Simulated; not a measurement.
# Calculated records

```cif
data_agau
_symmetry_space_group_name_H-M 'P 1'
_symmetry_Int_Tables_number 1
_cell_length_a 2.8838
_cell_length_b 2.8838
_cell_length_c 64.4922
_cell_angle_alpha 90.000
_cell_angle_beta 90.000
_cell_angle_gamma 90.000
_cell_volume 536.32
loop_
_atom_site_label
_atom_site_type_symbol
_atom_site_fract_x
_atom_site_fract_y
_atom_site_fract_z
_atom_site_occupancy
Au1 Au 0.00000 0.00000 0.10854 1
Au2 Au 0.50000 0.50000 0.14016 1
Au3 Au 0.00000 0.00000 0.17178 1
Au4 Au 0.50000 0.50000 0.20339 1
Au5 Au 0.00000 0.00000 0.23501 1
Au6 Au 0.50000 0.50000 0.26663 1
Au7 Au 0.00000 0.00000 0.29825 1
Au8 Au 0.50000 0.50000 0.32987 1
Au9 Au 0.00000 0.00000 0.36149 1
Au10 Au 0.50000 0.50000 0.39310 1
Au11 Au 0.00000 0.00000 0.42472 1
Au12 Au 0.50000 0.50000 0.45634 1
Ag13 Ag 0.50000 0.50000 0.54162 1
Ag14 Ag 0.00000 0.00000 0.57343 1
Ag15 Ag 0.50000 0.50000 0.60523 1
Ag16 Ag 0.00000 0.00000 0.63703 1
Ag17 Ag 0.50000 0.50000 0.66884 1
Ag18 Ag 0.00000 0.00000 0.70064 1
Ag19 Ag 0.50000 0.50000 0.73244 1
Ag20 Ag 0.00000 0.00000 0.76425 1
Ag21 Ag 0.50000 0.50000 0.79605 1
Ag22 Ag 0.00000 0.00000 0.82785 1
Ag23 Ag 0.50000 0.50000 0.85966 1
Ag24 Ag 0.00000 0.00000 0.89146 1
_calc_subject 'Au(100) / 5.5 Å vacuum / Ag(100): current against voltage'
_calc_method 'plane-wave DFT, PBE, PAW files; density and current solved under bias between two reservoirs (Landauer), atoms on ideal sites; PAW set soft_1 (and 2 further levels or steps)'
_calc_program 'unnamed code'
_calc_settings_of_one_run 'cutoff 420 eV, 7×7×1 k-mesh, Fermi-Dirac occupations, smearing width 0.1 eV, left face Au(100), right face Ag(100), gap 5.5 A, plane to plane, PAW set soft 1'
_calc_cost '2 runs, 33 min in all on 4 threads of Arm Neoverse V1, shared host (the runs of this entry)'
_calc_notes 'The program’s warnings: xc potential rough in thin density. On every other k-point the current differs by up to 7.9 % (at -1.6 V), a sign, though no proof, that the mesh serves. Spin-orbit coupling is left out, which matters for Au.'
_calc_conductance_at_0_v '1.7e13 S/m²'
_calc_current_density_at_minus_1p6_v '-2.63e13 A/m²'
_calc_current_density_at_minus_0p8_v '-1.33e13 A/m²'
_calc_current_density_at_0p8_v '1.42e13 A/m²'
_calc_current_density_at_1p6_v '3.17e13 A/m²'
_calc_voltage_drop_at_1p6_v '1.56 V'
```

[Logs are printed without paths, hosts, clocks, repeated set-up lines and the standing remarks that a program may print on its own settings, such as how far it seeks lower states.]

[Hosts, paths, dates, database ids (printed as entryN), source tags and the programs' standing remarks are cut or masked in the printed files.]
